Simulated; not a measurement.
Computed results, one entry a study.

```cif
data_teptpbse3
_symmetry_space_group_name_H-M 'P 1'
_symmetry_Int_Tables_number 1
_cell_length_a 3.8079
_cell_length_b 3.8079
_cell_length_c 47.5386
_cell_angle_alpha 90.000
_cell_angle_beta 90.000
_cell_angle_gamma 120.000
_cell_volume 596.98
loop_
_atom_site_label
_atom_site_type_symbol
_atom_site_fract_x
_atom_site_fract_y
_atom_site_fract_z
_atom_site_occupancy
Se1 Se 0.66667 0.33333 0.40388 1
Pt2 Pt 0.00000 0.00000 0.43037 1
Se3 Se 0.33333 0.66667 0.45745 1
Te4 Te 0.66667 0.33333 0.50793 1
Pb5 Pb 0.33333 0.66667 0.56035 1
Se6 Se 0.00000 0.00000 0.59612 1
_calc_subject 'The stack of 1T-PtSe2 under 1T-PbSeTe, upper layer turned by 180° between two gates'
_calc_method 'plane-wave DFT, PBE-D3(BJ), built-in PAW (and 2 further levels or steps)'
_calc_program 'unnamed code'
_calc_settings_of_one_run 'cutoff 420 eV, 24×24×1 k-mesh, Fermi-Dirac occupations, smearing width 0.02585 eV, 2 layers, stack of 1T-PtSe2 under 1T-PbSeTe, upper layer turned by 180°, gates two, opposite, displacement field 0, distance from the layer to a gate 5 Å'
_calc_cost '9 runs, 12 min in all on 4 threads of Intel Xeon 6975P-C (Granite Rapids), shared host (the runs of this entry)'
_calc_notes 'The program’s warnings: xc potential rough in thin density. The main runs have no spin polarisation; a magnetic state could lie lower and would change these results. Spin-orbit coupling is left out, which matters for the bands of elements this heavy.'
_calc_gap_with_uncharged_gates 'none'
_calc_electrostatic_distance_between_the_gates '7.89 Å'
_calc_geometric_distance_between_the_gates '19.1 Å'
_calc_gap_at_5p43_v_nm 'none'
```

[Logs are printed without paths, hosts, clocks, repeated set-up lines and the standing remarks that a program may print on its own settings, such as how far it seeks lower states.]

[Hosts, paths, dates, database ids (printed as entryN), source tags and the programs' standing remarks are cut or masked in the printed files.]

[Maps of the electrostatic potential energy from the program leave out the sawtooth potential of an applied field or a dipole correction, so their vacuum need not be flat; planar profiles and work functions include it.]
